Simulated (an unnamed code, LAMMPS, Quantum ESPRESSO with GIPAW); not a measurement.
# 29Si and 11B NMR of a model of borosilicate glass, part 3 of 3

LAMMPS, the unnamed code and Quantum ESPRESSO with GIPAW; PBE.

So far. Step 3 (Field gradients): The largest coupling is 7.3 MHz, on O34 (bridging B-O-B).

### Step 5. Magnetic response

Level of this step: DFT, PBE, plane-wave PAW (pslibrary 1.0.0 recipes), scalar-relativistic, GIPAW shieldings (Quantum ESPRESSO with GIPAW).

A weak, long-wave magnetic field induces currents, and the field that they make at each nucleus is its shielding.

nmr.in reads:

```
&inputgipaw
  job = 'nmr'
  prefix = 'x'
  tmp_dir = './tmp/'
  restart_mode = 'from_scratch'
  verbosity = 'low'
  q_gipaw = 0.01
  spline_ps = .true.
  conv_threshold = 1.0d-12
  use_nmr_macroscopic_shape = .false.
  pawproj(1) = .true.
  pawproj(2) = .true.
  pawproj(3) = .true.
  pawproj(4) = .true.
  pawproj(5) = .true.
/
```

The run is started by

```sh
$ mpirun -np 4 gipaw.x -in nmr.in > nmr.out
```

Output:

```text
[banner, memory and clock lines left out]
[a note of our patched build left out]

     Parallelizing q-star over 1 images

     IMPORTANT: XC functional enforced from input :
     Exchange-correlation= PBE
                           (   1   4   3   4   0   0   0)
     Any further DFT definition will be discarded
     Please, verify this is what you really want

     Check: negative core charge=   -0.000003

     negative rho (up, down):  1.546E-04 0.000E+00
[...]
projs nearly linearly dependent: l=0  n1,n2= 1, 2  s=  0.99585241
[...]
alpha_pv=     86.4394 eV

     spline_ps is .false., expect some extrapolation errors

     q-space interpolation up to    60.00 Rydberg

     GIPAW job: nmr
     NMR macroscopic correction: no
[...]
Computing the magnetic susceptibility     isolve=0    ethr=  0.1000E-11
     Starting from scratch
     k-point #    1 of     1      pool #  1

     End of magnetic susceptibility calculation

     f-sum rule (1st term):
          -184.6380          0.1134          0.0933
             0.1107       -184.6280          0.1250
             0.0984          0.1291       -184.6432

     f-sum rule (2nd term):
            -3.8446         -0.0208         -0.0033
            -0.0203         -3.8258         -0.0166
            -0.0044         -0.0175         -3.8305

     f-sum rule (should be  -188.4886):
          -188.4826          0.0926          0.0900
             0.0903       -188.4538          0.1084
             0.0940          0.1116       -188.4737

[... susceptibilities left out ...]
     Contributions to the NMR chemical shifts: -------------------------------

     Macroscopic shape contribution in ppm:                    0.00
             0.0000          0.0000          0.0000
             0.0000          0.0000          0.0000
             0.0000          0.0000          0.0000

     Core contribution in ppm:

     Atom  1  Si  pos: (  0.037098  0.193588  0.748423)  core sigma:         837.79
     Atom  2  Si  pos: (  0.777587  0.762521  0.497337)  core sigma:         837.79
     Atom  3  Si  pos: (  0.859621  0.374597  0.472020)  core sigma:         837.79
     Atom  4  Si  pos: (  0.051064  0.241562  0.166895)  core sigma:         837.79
     Atom  5  Si  pos: (  0.418542  0.198583  0.669934)  core sigma:         837.79
     Atom  6  Si  pos: (  0.721343  0.967517  0.820745)  core sigma:         837.79
     Atom  7  Si  pos: (  0.308416  0.713955  0.255307)  core sigma:         837.79
     Atom  8  B   pos: (  0.565112  0.190714  0.361753)  core sigma:         165.26
     Atom  9  B   pos: (  0.606031  0.902445  0.206015)  core sigma:         165.26
     Atom 10  B   pos: (  0.029877  0.896087  0.301034)  core sigma:         165.26
     Atom 11  B   pos: (  0.360424  0.385370  0.203392)  core sigma:         165.26
     Atom 12  K   pos: (  0.676307  0.530250  0.928820)  core sigma:        1193.41
     Atom 13  K   pos: (  0.218160  0.662825  0.739890)  core sigma:        1193.41
     Atom 14  Li  pos: (  0.399296  0.071955  0.071454)  core sigma:           0.00
     Atom 15  Li  pos: (  0.489918  0.507451  0.500568)  core sigma:           0.00
     Atom 16  O   pos: (  0.780367  0.557115  0.521230)  core sigma:         271.07
     Atom 17  O   pos: (  0.122916  0.793349  0.202443)  core sigma:         271.07
     Atom 18  O   pos: (  0.505621  0.362612  0.287838)  core sigma:         271.07
     Atom 19  O   pos: (  0.333076  0.668783  0.445201)  core sigma:         271.07
     Atom 20  O   pos: (  0.431550  0.847819  0.160946)  core sigma:         271.07
[...]
Atom 37  O   pos: (  0.438897  0.131117  0.479186)  core sigma:         271.07

     Bare contribution in ppm:

     Atom  1  Si  pos: (  0.037098  0.193588  0.748423)  bare sigma:         -26.51
[...]
Atom  2  Si  pos: (  0.777587  0.762521  0.497337)  bare sigma:         -26.20
[...]
Atom 13  K   pos: (  0.218160  0.662825  0.739890)  Total sigma:        1239.03
[...]
K      13    anisotropy:     48.22    eta:    0.7826
[...]
Atom 14  Li  pos: (  0.399296  0.071955  0.071454)  Total sigma:          80.92
[...]
Li     14    anisotropy:     -6.62    eta:    0.8314
[...]
Atom 15  Li  pos: (  0.489918  0.507451  0.500568)  Total sigma:          80.60
[...]
Li     15    anisotropy:      9.57    eta:    0.6423
[...]
Atom 16  O   pos: (  0.780367  0.557115  0.521230)  Total sigma:         203.01
[...]
O      16    anisotropy:     93.10    eta:    0.2235
[...]
Atom 17  O   pos: (  0.122916  0.793349  0.202443)  Total sigma:         155.89
[...]
O      17    anisotropy:   -116.25    eta:    0.8224
[...]
Atom 18  O   pos: (  0.505621  0.362612  0.287838)  Total sigma:         113.87
[...]
O      18    anisotropy:   -127.71    eta:    0.7397
[...]
Atom 19  O   pos: (  0.333076  0.668783  0.445201)  Total sigma:         182.02
[...]
O      19    anisotropy:     66.12    eta:    0.2016
[...]
Atom 20  O   pos: (  0.431550  0.847819  0.160946)  Total sigma:         183.24
[...]
O      20    anisotropy:     69.55    eta:    0.2366
[...]
Atom 21  O   pos: (  0.315996  0.538096  0.137764)  Total sigma:         157.00
[...]
O      21    anisotropy:    -98.85    eta:    0.7568
[...]
Atom 22  O   pos: (  0.709532  0.866220  0.053174)  Total sigma:         171.09
[...]
O      22    anisotropy:     63.07    eta:    0.2944
[...]
Atom 23  O   pos: (  0.257115  0.247777  0.169560)  Total sigma:         178.74
[...]
O      23    anisotropy:    -79.35    eta:    0.7342
[...]
Atom 24  O   pos: (  0.702275  0.819178  0.679384)  Total sigma:         204.00
[...]
O      24    anisotropy:     67.88    eta:    0.1680
[...]
Atom 25  O   pos: (  0.718306  0.234324  0.459816)  Total sigma:         186.16
[...]
O      25    anisotropy:     48.46    eta:    0.2982
[...]
Atom 26  O   pos: (  0.551259  0.093433  0.797607)  Total sigma:         194.34
[...]
O      26    anisotropy:     88.60    eta:    0.2221
[...]
Atom 27  O   pos: (  0.967295  0.394162  0.297868)  Total sigma:         200.71
[...]
O      27    anisotropy:     73.08    eta:    0.2179
[...]
Atom 28  O   pos: (  0.664607  0.796505  0.338903)  Total sigma:         191.03
[...]
O      28    anisotropy:     58.60    eta:    0.2822
[...]
Atom 29  O   pos: (  0.963059  0.843272  0.468870)  Total sigma:         176.38
[...]
O      29    anisotropy:   -106.01    eta:    0.8717
[...]
Atom 30  O   pos: (  0.229502  0.125960  0.737639)  Total sigma:         200.12
[...]
O      30    anisotropy:     82.97    eta:    0.2277
[...]
Atom 31  O   pos: (  0.438884  0.393863  0.702957)  Total sigma:         182.24
[...]
O      31    anisotropy:     55.68    eta:    0.3318
[...]
Atom 32  O   pos: (  0.997904  0.066684  0.258353)  Total sigma:         173.84
[...]
O      32    anisotropy:    -99.01    eta:    0.2718
[...]
Atom 33  O   pos: (  0.995741  0.334573  0.620844)  Total sigma:         204.37
[...]
O      33    anisotropy:     81.25    eta:    0.0849
[...]
Atom 34  O   pos: (  0.595311  0.084112  0.220329)  Total sigma:         195.01
[...]
O      34    anisotropy:    -31.45    eta:    0.6562
[...]
Atom 35  O   pos: (  0.899643  0.050824  0.764359)  Total sigma:         202.19
[...]
O      35    anisotropy:     79.62    eta:    0.2434
[...]
Atom 36  O   pos: (  0.007884  0.295129  0.925745)  Total sigma:         194.20
[...]
O      36    anisotropy:     63.19    eta:    0.2852
[...]
Atom 37  O   pos: (  0.438897  0.131117  0.479186)  Total sigma:         182.98
[...]
O      37    anisotropy:     51.88    eta:    0.7201
[...]
```

This build of gipaw.x prints that it isn't audited and that its numbers are no references by themselves.

The f-sum rule, a check on cutoff and mesh, is missed by at most 0.035 electrons on its diagonal, or 9.4e-4 an atom. Its off-diagonal terms don't vanish on a single k-point.

### Step 6. NMR parameters atom by atom

A spectrum shows classes of sites and no single atoms, so each atom is labelled by its neighbours.

Shifts follow from reference lines fitted to measured solids with this functional and these files. 29Si: δ = (307.6 − σ) / 1.246, zero at TMS, fitted to 11 measured sites in Al2Si2O5(OH)4, Al2SiO5, BaSiO3, Li2Si2O5, LiAlSi2O6, Mg3Si4O10(OH)2, Na2Si2O5, SiO2 and SrLi2SiO4 and others, with a scatter of 1.4 ppm (standard error over the points kept); 11B: δ = (94.1 − σ) / 0.982, zero at BF3·OEt2, fitted to 4 measured sites in BN, Ca(BH4)2, CaB2Si2O8 and Na2Al2B2O7, with a scatter of 0.19 ppm (standard error over the points kept); 7Li: δ = (88.02 − σ), zero at aqueous Li+, fitted to 7 measured sites in Li2CO3, Li2O, Li2S, Li2Si2O5, Li3PO4, LiF and SrLi2SiO4, with a scatter of 0.56 ppm (standard error over the points kept). Those crystals were relaxed in atoms and cell by the unnamed code on the PAW set used for this model (soft_1). The σ that goes into the lines is σ_iso plus the shape term of a spherical sample, 7.6 ppm here. The silicon line rests on four-coordinate oxides alone. NaBH4 (an ordered model of a disordered phase, 8 ppm off the line) was left out of the boron fit.

The shieldings hold no macroscopic shape term. Neighbours count within bond cut-offs, each next neighbour once, also across a shared edge; Qn counts bridges to any network cation, and angles are those at anions between two network cations; modifiers count anions within a fixed reach (Li 2.6, Na and Ca 3.0, Sr 3.2, Ba 3.4, K 3.45 Å to O), and bonds to H stay out of an anion's mean; (×n) marks like atoms. Qn is a tetrahedron with n bridging anions; a number in brackets is a coordination number. C_Q is for 11B, 7Li, 17O and 39K.

| atom | surroundings | further | mean bond (Å) | bridge angle (°) | σ_iso (ppm) | span (ppm) | δ_iso (ppm) | C_Q (MHz) | η_Q |
| --- | --- | --- | --- | --- | --- | --- | --- | --- | --- |
| Si1 | Q4 | next 4 Si | 1.635 | 141 | 428.5 | 41.7 | -103.1 | - | - |
| Si2 | Q4 | next 2 B, 2 Si | 1.630 | 142 | 433.8 | 39.1 | -107.4 | - | - |
| Si3 | Q4 | next 1 B, 3 Si | 1.634 | 140 | 427.0 | 51.2 | -101.9 | - | - |
| Si4 | Q4 | next 2 B, 2 Si | 1.633 | 136 | 424.6 | 28.1 | -100.0 | - | - |
| Si5 | Q3 | next 1 B, 2 Si | 1.658 | 136 | 408.6 | 138.4 | -87.1 | - | - |
| Si6 | Q4 | next 1 B, 3 Si | 1.640 | 142 | 426.1 | 51.1 | -101.2 | - | - |
| Si7 | Q3 | next 3 B | 1.646 | 126 | 409.8 | 140.4 | -88.1 | - | - |
| B8 | B[4] | next 2 B, 2 Si | 1.493 | 131 | 87.4 | 18.2 | -0.9 | -0.74 | 1.00 |
| B9 | B[4] | next 1 B, 3 Si | 1.479 | 137 | 88.8 | 8.8 | -2.3 | -0.35 | 0.50 |
| B10 | B[3] | next 3 Si | 1.376 | 136 | 73.5 | 17.2 | 13.2 | 2.70 | 0.16 |
| B11 | B[3] | next 1 B, 2 Si | 1.380 | 125 | 69.9 | 27.6 | 17.0 | 2.52 | 0.38 |
| K12 | K[7] | - | 3.066 | - | 1238.5 | 24.3 | - | -1.86 | 0.77 |
| K13 | K[5] | - | 3.038 | - | 1239.0 | 60.8 | - | 4.27 | 0.92 |
| Li14 | Li[4] | - | 1.981 | - | 80.92 | 8.5 | -0.47 | -0.050 | 0.95 |
| Li15 | Li[4] | - | 2.048 | - | 80.60 | 11.6 | -0.15 | -0.263 | 0.99 |
| O16 | bridging Si-O-Si | near 1 K, 1 Li | 1.649 | 150 | 203.0 | - | - | -5.96 | 0.27 |
| O17 | bridging B-O-Si | - | 1.517 | 125 | 155.9 | - | - | 5.99 | 0.81 |
| O18 | bridging B-O-B | near 1 K, 1 Li | 1.465 | 124 | 113.9 | - | - | -4.90 | 0.34 |
| O19 | non-bridging Si-O | near 1 K, 1 Li | 1.576 | - | 182.0 | - | - | -3.16 | 0.17 |
| O20 | bridging B-O-Si | near 1 Li | 1.575 | 130 | 183.2 | - | - | -5.59 | 0.50 |
| O21 | bridging B-O-Si | near 2 K | 1.537 | 122 | 157.0 | - | - | -5.22 | 0.82 |
| O22 | bridging B-O-Si | near 1 K | 1.561 | 129 | 171.1 | - | - | -5.98 | 0.49 |
| O23 | bridging B-O-Si | near 1 Li | 1.528 | 128 | 178.7 | - | - | -5.71 | 0.83 |
| O24 | bridging Si-O-Si | near 1 K | 1.645 | 141 | 204.0 | - | - | -5.79 | 0.22 |
| O25 | bridging B-O-Si | - | 1.548 | 141 | 186.2 | - | - | -6.62 | 0.23 |
| O26 | bridging Si-O-Si | near 1 Li | 1.676 | 145 | 194.3 | - | - | -6.08 | 0.29 |
| O27 | bridging Si-O-Si | - | 1.638 | 128 | 200.7 | - | - | -5.37 | 0.36 |
| O28 | bridging B-O-Si | - | 1.511 | 152 | 191.0 | - | - | -6.83 | 0.16 |
| O29 | bridging B-O-Si | near 1 K | 1.514 | 127 | 176.4 | - | - | -6.19 | 0.83 |
| O30 | bridging Si-O-Si | - | 1.673 | 138 | 200.1 | - | - | -6.06 | 0.29 |
| O31 | non-bridging Si-O | near 2 K, 1 Li | 1.595 | - | 182.2 | - | - | -3.20 | 0.07 |
| O32 | bridging B-O-Si | - | 1.495 | 155 | 173.8 | - | - | -6.99 | 0.44 |
| O33 | bridging Si-O-Si | near 1 K | 1.639 | 142 | 204.4 | - | - | -5.85 | 0.23 |
| O34 | bridging B-O-B | near 1 Li | 1.450 | 136 | 195.0 | - | - | -7.31 | 0.38 |
| O35 | bridging Si-O-Si | - | 1.631 | 154 | 202.2 | - | - | -6.60 | 0.24 |
| O36 | bridging Si-O-Si | near 1 K | 1.645 | 132 | 194.2 | - | - | -5.16 | 0.57 |
| O37 | bridging B-O-Si | - | 1.545 | 124 | 183.0 | - | - | -6.16 | 0.35 |

Gathered by surroundings (P_Q = |C_Q| (1 + η²/3)^½):

| nucleus | surroundings | atoms | scale | mean (ppm) | range (ppm) | mean P_Q (MHz) |
| --- | --- | --- | --- | --- | --- | --- |
| 29Si | Q3 | 2 | δ_iso | -87.6 | -88.1 to -87.1 | - |
| 29Si | Q4 | 5 | δ_iso | -102.7 | -107.4 to -100.0 | - |
| 11B | B[3] | 2 | δ_iso | 15.1 | 13.2 to 17.0 | 2.65 |
| 11B | B[4] | 2 | δ_iso | -1.6 | -2.3 to -0.9 | 0.61 |
| 7Li | Li[4] | 2 | δ_iso | -0.31 | -0.47 to -0.15 | 0.180 |
| 17O | bridging B-O-B | 2 | σ_iso | 154.4 | 113.9 to 195.0 | 6.24 |
| 17O | bridging B-O-Si | 10 | σ_iso | 175.6 | 155.9 to 191.0 | 6.46 |
| 17O | non-bridging Si-O | 2 | σ_iso | 182.1 | 182.0 to 182.2 | 3.19 |
| 17O | bridging Si-O-Si | 8 | σ_iso | 200.4 | 194.2 to 204.4 | 5.96 |
| 39K | K[7] | 1 | σ_iso | 1238.5 | - | 2.03 |
| 39K | K[5] | 1 | σ_iso | 1239.0 | - | 4.84 |

Simulated spectrum: 29Si MAS at 20 kHz, 23.5 T (198.9 MHz), lines broadened by 4 ppm; rigid lattice, with dipolar and J couplings left out.

(δ (ppm), intensity): (37.5, 0.00), (30.3, 0.00), (23.1, 0.00), (16.0, 0.00), (8.8, 0.00), (1.6, 0.00), (-5.5, 0.00), (-12.7, 0.00), (-19.8, 0.00), (-27.0, 0.00), (-34.2, 0.00), (-41.3, 0.00), (-48.5, 0.00), (-55.7, 0.00), (-62.8, 0.00), (-70.0, 0.00), (-77.2, 0.00), (-84.3, 0.12), (-87.9, 0.54), (-91.5, 0.08), (-98.7, 0.42), (-101.6, 1.00), (-105.8, 0.35), (-113.0, 0.02), (-120.2, 0.00), (-127.3, 0.00), (-134.5, 0.00), (-141.7, 0.00), (-148.8, 0.00), (-156.0, 0.00), (-163.1, 0.00), (-170.3, 0.00), (-177.5, 0.00), (-184.6, 0.00), (-191.8, 0.00), (-199.0, 0.00), (-206.1, 0.00), (-212.7, 0.00)

Well-separated maxima, weaker and overlapping ones left out (ppm: height): -87.9: 0.54, -101.6: 1.00. Spinning sidebands lie 101 ppm apart.

Simulated spectrum: 11B fast MAS, 20 T (273.3 MHz), central transition to second order, lines broadened by 1.8 ppm; rigid lattice, with dipolar and J couplings and satellite transitions left out.

δ (ppm), intensity and a bar:
```
     24.7       0.00 
     23.7       0.00 
     22.7       0.00 
     21.7       0.00 
     20.7       0.00 
     19.7       0.01 
     18.6       0.01 
     17.6       0.05 #
     16.6       0.19 ######
     15.6       0.35 ###########
     14.9       0.38 ###########
     14.6       0.38 ###########
     13.6       0.33 ##########
     12.6       0.34 ##########
     11.8       0.38 ###########
     11.6       0.38 ###########
     10.6       0.33 ##########
      9.6       0.28 ########
      8.6       0.14 ####
      7.6       0.05 ##
      6.6       0.02 #
      5.6       0.01 
      4.6       0.01 
      3.6       0.01 
      2.6       0.02 
      1.6       0.03 #
      0.6       0.10 ###
     -0.4       0.50 ###############
     -1.4       0.97 #############################
     -1.7       1.00 ##############################
     -2.4       0.87 ##########################
     -3.4       0.29 #########
     -4.4       0.05 #
     -5.4       0.02 #
     -6.4       0.01 
     -7.4       0.01 
     -8.4       0.01 
     -9.4       0.00 
    -10.3       0.00
```

Well-separated maxima, weaker and overlapping ones left out (ppm: height): 14.9: 0.38, 11.8: 0.38, -1.7: 1.00.

### Step 7. Result

One setting is changed on the same model to see how far the values hang on it.

Mean and r.m.s. change of σ_iso (ppm) by element against the run above.

| run | Si mean | Si r.m.s. | B mean | B r.m.s. | Li mean | Li r.m.s. | O mean | O r.m.s. | K mean | K r.m.s. |
| --- | --- | --- | --- | --- | --- | --- | --- | --- | --- | --- |
| atoms and cell as quenched, not relaxed by DFT | +12.1 | 12.5 | +2.6 | 2.8 | +1.1 | 1.1 | +2.2 | 10.7 | +32.5 | 32.6 |

### Step 8. Outcome

```json
{"non-bridging anions per network cation": "0.18", "share of four-coordinate boron": "2 of 4", "29Si in Q3": "2 atoms, mean δ_iso -87.6 ppm", "29Si in Q4": "5 atoms, mean δ_iso -102.7 ppm", "11B, B with 3 neighbours": "2 atoms, mean δ_iso 15.1 ppm, mean P_Q 2.65 MHz", "11B, B with 4 neighbours": "2 atoms, mean δ_iso -1.6 ppm, mean P_Q 0.61 MHz", "7Li, Li with 4 neighbours": "2 atoms, mean δ_iso -0.31 ppm, mean P_Q 0.18 MHz", "17O, bridging B-O-B": "2 atoms, mean σ_iso 154.4 ppm, mean P_Q 6.24 MHz", "17O, bridging B-O-Si": "10 atoms, mean σ_iso 175.6 ppm, mean P_Q 6.46 MHz", "17O, non-bridging Si-O": "2 atoms, mean σ_iso 182.1 ppm, mean P_Q 3.19 MHz", "17O, bridging Si-O-Si": "8 atoms, mean σ_iso 200.4 ppm, mean P_Q 5.96 MHz", "39K, K with 7 neighbours": "1 atom, mean σ_iso 1238.5 ppm, mean P_Q 2.03 MHz", "39K, K with 5 neighbours": "1 atom, mean σ_iso 1239.0 ppm, mean P_Q 4.84 MHz"}
```

In words: The 37 atoms fall into 11 classes of surroundings; 29Si covers δ_iso -107.4 to -87.1 ppm over Q3 and Q4. The mean 29Si shift falls with the number of bridging anions, by 15 ppm per bridge from Q3 to Q4, the order on which Qn assignments rest, though the sites also differ in their next neighbours, which move the shift too. Higher coordination shields B: the mean shift drops by 17 ppm for each further neighbour. Planar BO3 has the far larger coupling (P_Q 2.6 against 0.6 MHz), which broadens its line and pulls it towards the narrow BO4 line, the more so the weaker the magnet. Non-bridging oxygens have smaller couplings than bridging ones (mean P_Q 3.2 against 6.2 MHz), as their bonds to the modifiers are more ionic. The cell shrank by 8.2 % in volume. With atoms and cell as quenched, not relaxed by DFT the shieldings of K move most, by 32.6 ppm r.m.s. The shares of structural units belong to this one small cell, cooled at 100 K/ps, and are not those of a real glass; strain and the lack of motion tend to raise C_Q of tetrahedral and modifier sites. In tests on four oxide crystals this set-up gave field gradients 4 to 9 % above those of a second PAW code at oxygen, and 6 % below at Al in corundum. The response used a single k-point, (¼, ¼, ¼). In tests on three oxide cells of about 25 atoms that left errors of 1 to 3.5 ppm on Si and Al, under 1 ppm on B, Li and H and 5 to 12 ppm on O (r.m.s., against a shifted 2×2×2 mesh); other nuclei were not tested. Spans missed by up to 10 ppm on Si and Al and by tens of ppm on O, so none are given for anions.

[Banner, clock, file and message-heading lines were taken out of the pw.x and gipaw.x logs.]

[Logs are printed without paths, hosts, clocks, repeated set-up lines and the standing remarks that a program may print on its own settings, such as how far it seeks lower states.]

[Hosts, paths, dates, database ids (printed as entryN), source tags and the programs' standing remarks are cut or masked in the printed files.]

[Where a shifted k mesh is named, it is that of the shielding runs; field gradients and relaxations by the unnamed code can have run on the unshifted mesh.]

[This study's Quantum ESPRESSO runs used a patched development version (8.0dev).]
